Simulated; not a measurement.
# Lattice dynamics of (ZnS)2(ZnSe)2 [0001] superlattice, started as wurtzite

Wanted: phonon frequencies of (ZnS)2(ZnSe)2 [0001] superlattice, started as wurtzite and what follows from them.

Main program and level: unnamed code; DFT PBEsol, scalar-relativistic, plane waves, PAW.

The structure was built from a prototype and need not be the compound's stable phase.

### 1. The starting structure

Symmetry: P3m1, No. 156, trigonal system. Conventional cell: a = 3.910 Å, b = 3.910 Å, c = 12.810 Å, α = 90.00°, β = 90.00°, γ = 120.00°. S has 4 Zn at 2.40 Å nearest. Nearest to S lie 4 Zn at 2.40 Å. Se has 4 Zn at 2.40 Å nearest. Nearest to Se lie 4 Zn at 2.40 Å. Nearest to Zn lie 3 Se at 2.40 Å and 1 S at 2.40 Å. Nearest to Zn lie 4 S at 2.40 Å. Farther neighbours and most contacts between anions are not listed.

### 2. Rough relaxation

The start is far from rest, so a relaxation with loose tolerances brings it close first.

input.yaml

```yaml
crystal:
  lattice:
    - [3.91, 0.0, 0.0]
    - [-1.955, 3.38616, 0.0]
    - [0.0, 0.0, 12.81]
  atoms:
    - { symbol: S, position: [0.333333, 0.666667, 0.1875] }
    - { symbol: S, position: [0.666667, 0.333333, 0.4375] }
    - { symbol: Se, position: [0.333333, 0.666667, 0.6875] }
    - { symbol: Se, position: [0.666667, 0.333333, 0.9375] }
    - { symbol: Zn, position: [0.333333, 0.666667, 0.0] }
    - { symbol: Zn, position: [0.666667, 0.333333, 0.25] }
    - { symbol: Zn, position: [0.333333, 0.666667, 0.5] }
    - { symbol: Zn, position: [0.666667, 0.333333, 0.75] }
kpoints:
  mp_grid: { grid: [6, 6, 2] }
hamiltonian:
  xc: pbesol
scf:
  occupations: { method: gaussian, width: 0.1 }
output:
  forces: true
  stress: true
  eigenvalues: true
relax:
  adjacent_minimum: "off"
  f_tol: 0.05
  max_steps: 80
  cell: { stress_tol: 0.5 }
```

Launch:

```
dft run input.yaml --threads 8 --pin off --max-ram 14336MiB --backend cpu --events-out ev --progress --plain --runs-dir out
```

Numbers of over 12 decimals in the logs are rounded to 6 here.

Log:

```text
[...]
atoms:
    - { symbol: S, position: [0.333333, 0.666667, 0.193415] }
    - { symbol: S, position: [0.666667, 0.333333, 0.432775] }
    - { symbol: Se, position: [0.333333, 0.666667, 0.681021] }
    - { symbol: Se, position: [0.666667, 0.333333, 0.941647] }
    - { symbol: Zn, position: [0.333333, 0.666667, 0.011268] }
    - { symbol: Zn, position: [0.666667, 0.333333, 0.249998] }
    - { symbol: Zn, position: [0.333333, 0.666667, 0.489335] }
    - { symbol: Zn, position: [0.666667, 0.333333, 0.750540] }
[key lines of the parts left out:]
SCF converged after 4 iterations
Free energy (F): -25747.657668 eV
Fermi energy:    7.472723 eV
P = ⅓ Tr σ = 0.0073 GPa (0.073 kbar)
```

The job ended after 7.1 s (8 threads of Arm Neoverse V2, shared host; peak memory 0.73 GiB; 51 s of CPU time).

The steps of the relaxation:

```
step  energy less that of the first step (eV)  largest force component (eV/Å)  pressure (GPa)  volume (Å³)
   1                                   0.0000                          0.6512           -1.13       169.60
   2                                  -0.1056                          0.2711           -0.60       167.66
   3                                  -0.1167                          0.0346            0.01       166.11
  4*                                  -0.1156                          0.0346            0.01       166.11
```

Relaxation steps marked * repeat the geometry before them on a plane-wave basis chosen anew for their cell, so energy and pressure can jump there.

Forces are held to the 6 operations that the run works with; a distortion that breaks them can't arise in this run.

```
conventional cell, symmetrised  before   after  change
                         a (Å)   3.910   3.880  -0.8 %
                         b (Å)   3.910   3.880  -0.8 %
                         c (Å)  12.810  12.743  -0.5 %
              volume (Å³/atom)   21.20   20.76  -2.1 %
```

The atoms that moved most (Å, as changes of fractional coordinates times the final cell):

```
atom     dx     dy      dz  length
 Zn5  0.000  0.000   0.144   0.144
 Zn7  0.000  0.000  -0.136   0.136
 Se3  0.000  0.000  -0.083   0.083
  S1  0.000  0.000   0.075   0.075
  S2  0.000  0.000  -0.060   0.060
 Se4  0.000  0.000   0.053   0.053
 Zn8  0.000  0.000   0.007   0.007
```

Numbers from this step:

- pressure: 0.007256 GPa
- gap on the k-mesh: 1.441 eV
- volume per atom: 20.76 Å³
- direct gap on mesh: 1.441 eV

In this step the volume went from 21.20 to 20.76 Å³/atom.

### 3. Bringing the structure to rest

The cell and atoms are relaxed, since residual forces and stress would shift the frequencies.

input.yaml

```yaml
crystal:
  lattice:
    - [3.8796800213, 0.0, 0.0]
    - [-1.9398400106, 3.359901457, 0.0]
    - [0.0, 0.0, 12.7434049531]
  atoms:
    - { symbol: S, position: [0.3333333333, 0.6666666667, 0.1934151655] }
    - { symbol: S, position: [0.6666666667, 0.3333333333, 0.4327752893] }
    - { symbol: Se, position: [0.3333333333, 0.6666666667, 0.6810213328] }
    - { symbol: Se, position: [0.6666666667, 0.3333333333, 0.9416468064] }
    - { symbol: Zn, position: [0.3333333333, 0.6666666667, 0.0112680622] }
    - { symbol: Zn, position: [0.6666666667, 0.3333333333, 0.2499983118] }
    - { symbol: Zn, position: [0.3333333333, 0.6666666667, 0.48933534] }
    - { symbol: Zn, position: [0.6666666667, 0.3333333333, 0.7505396921] }
kpoints:
  mp_grid: { grid: [9, 9, 2] }
hamiltonian:
  xc: pbesol
scf:
  occupations: { method: gaussian, width: 0.02 }
output:
  forces: true
  stress: true
  eigenvalues: true
relax:
  adjacent_minimum: "off"
  f_tol: 0.005
  max_steps: 80
  cell: { stress_tol: 0.05 }
```

Log:

```text
[...]
Crystal: 8 atoms, lattice volume = 166.115 Å³
Basis set: ecut = 420 eV, 3271 PW (Γ), exchange–correlation on 54×54×180 points (8 copies of the dense FFT grid, shifted against one another)
Bands: 56, of which v1, the nominal top of the filled ones, is band 46 counted from 1 (45 counted from 0)
Symmetry: 6 space group operations
[...]
k-points: 24 of 162 (time reversal used)
[...]
atoms:
    - { symbol: S, position: [0.333333, 0.666667, 0.193121] }
    - { symbol: S, position: [0.666667, 0.333333, 0.432971] }
    - { symbol: Se, position: [0.333333, 0.666667, 0.681269] }
    - { symbol: Se, position: [0.666667, 0.333333, 0.941354] }
    - { symbol: Zn, position: [0.333333, 0.666667, 0.011170] }
    - { symbol: Zn, position: [0.666667, 0.333333, 0.250160] }
    - { symbol: Zn, position: [0.333333, 0.666667, 0.489454] }
    - { symbol: Zn, position: [0.666667, 0.333333, 0.750502] }
[key lines of the parts left out:]
SCF converged after 6 iterations
Free energy (F): -25747.668138 eV
Fermi energy:    7.471790 eV
P = ⅓ Tr σ = -0.0003 GPa (-0.003 kbar)
```

Wall time 11 s (8 threads); peak memory 0.8 GiB; 81 s of CPU time.

Little changed from the start: no atom moved by 0.005 Å and no cell edge by 0.1 %.

This step gave:

- pressure: -2.87e-4 GPa
- gap on the k-mesh: 1.437 eV
- direct gap on mesh: 1.437 eV

In this step the volume went from 20.76 to 20.76 Å³/atom.

### 4. Tight relaxation

Phonons need a cell at rest on their own settings, so the relaxation is repeated with tight tolerances on forces and stress, using the mesh and the filling of the phonon run that follows.

input.yaml

```yaml
crystal:
  lattice:
    - [3.8788489674, 0.0, 0.0]
    - [-1.9394244837, 3.3591817433, 0.0]
    - [0.0, 0.0, 12.7476901324]
  atoms:
    - { symbol: S, position: [0.3333333333, 0.6666666667, 0.1931209656] }
    - { symbol: S, position: [0.6666666667, 0.3333333333, 0.4329705619] }
    - { symbol: Se, position: [0.3333333333, 0.6666666667, 0.6812687276] }
    - { symbol: Se, position: [0.6666666667, 0.3333333333, 0.9413541807] }
    - { symbol: Zn, position: [0.3333333333, 0.6666666667, 0.0111695344] }
    - { symbol: Zn, position: [0.6666666667, 0.3333333333, 0.2501603722] }
    - { symbol: Zn, position: [0.3333333333, 0.6666666667, 0.4894535825] }
    - { symbol: Zn, position: [0.6666666667, 0.3333333333, 0.7505020752] }
kpoints:
  mp_grid: { grid: [9, 9, 2] }
hamiltonian:
  xc: pbesol
scf:
  occupations: { method: fixed }
output:
  forces: true
  stress: true
  eigenvalues: true
relax:
  adjacent_minimum: "off"
  f_tol: 0.001
  max_steps: 60
  cell: { stress_tol: 0.01 }
```

Log:

```text
[...]
Crystal: 8 atoms, lattice volume = 166.099 Å³
Basis set: ecut = 420 eV, 3283 PW (Γ), exchange–correlation on 54×54×180 points (8 copies of the dense FFT grid, shifted against one another)
Bands: 56, of which v1, the nominal top of the filled ones, is band 46 counted from 1 (45 counted from 0)
Symmetry: 6 space group operations
[...]
k-points: 24 of 162 (time reversal used)
[...]
atoms:
    - { symbol: S, position: [0.333333, 0.666667, 0.193117] }
    - { symbol: S, position: [0.666667, 0.333333, 0.432965] }
    - { symbol: Se, position: [0.333333, 0.666667, 0.681263] }
    - { symbol: Se, position: [0.666667, 0.333333, 0.941359] }
    - { symbol: Zn, position: [0.333333, 0.666667, 0.011192] }
    - { symbol: Zn, position: [0.666667, 0.333333, 0.250163] }
    - { symbol: Zn, position: [0.333333, 0.666667, 0.489438] }
    - { symbol: Zn, position: [0.666667, 0.333333, 0.750505] }
[key lines of the parts left out:]
SCF converged after 7 iterations
Free energy (F): -25747.668139 eV
Fermi energy:    6.753450 eV
P = ⅓ Tr σ = -0.0001 GPa (-0.001 kbar)
```

The job ended after 11 s (8 threads; peak memory 0.8 GiB).

Little changed from the start: no atom moved by 0.005 Å and no cell edge by 0.1 %.

Numbers from this step:

```
pressure : -8.59e-5 GPa
```

The largest force component left is 0.21 meV/Å and the pressure is 0.000 GPa, within the tolerances set. The cell now holds 20.76 Å³/atom.

(Continued in part 2 of 3.)

[Logs are printed without paths, hosts, clocks, repeated set-up lines and the standing remarks that a program may print on its own settings, such as how far it seeks lower states.]

[Hosts, paths, dates, database ids (printed as entryN), source tags and the programs' standing remarks are cut or masked in the printed files.]
